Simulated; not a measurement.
# Calculated records

Convergence of a linear-scaling basis for diamond-structure Si, size series (64 atoms). The cell holds 64 atoms: 64 Si. Cell: a = 10.862 Å, b = 10.862 Å, c = 10.862 Å, α = 90.0°, β = 90.0°, γ = 90.0°. It derives from Si (diamond-structure), repeated 2×2×2. diamond-structure Si (a = 5.431 A), 2 x 2 x 2 conventional cells; every coordinate displaced by a Gaussian of 0.05 A. The calculation used Kohn-Sham DFT, PBE, PAW (set soft_2), plane waves (and 3 further levels or steps), with cutoff 420 eV, 1×1×1 k-mesh, fixed occupations, threads 4, repeats 1×1×1, PAW set soft 2 in one of its runs. The free energy per atom is -635.6525 eV/atom. The density is 2.329 g/cm³ and the pressure is 3.438 GPa. The r.m.s. force component is 0.8084 eV/Å, the spacing of highest filled and lowest empty level is 0.4435 eV and the wall time of the 12 DFT runs is 7.9 min. It took 13 runs, 7.9 min in all on 4 threads of Arm Neoverse V2, shared host (the runs of this entry). Against plane waves at 750 eV, the forces differ by 0.094 meV/Å (0.012 %) with support functions medium, and by 0.013 meV/Å in the closest run (support functions high). At 64 atoms the fastest of the runs at a preset level, support functions low, takes 2.7 times the time of plane waves, in 8 SCF cycles against 7. One k-point samples the zone, so gaps and level spacings can miss the band edges. The geometry was built by rule, was displaced at random and isn't relaxed at this level: its force components are 0.81 eV/Å r.m.s.

[Hosts, paths, dates, database ids (printed as entryN), source tags and the programs' standing remarks are cut or masked in the printed files.]
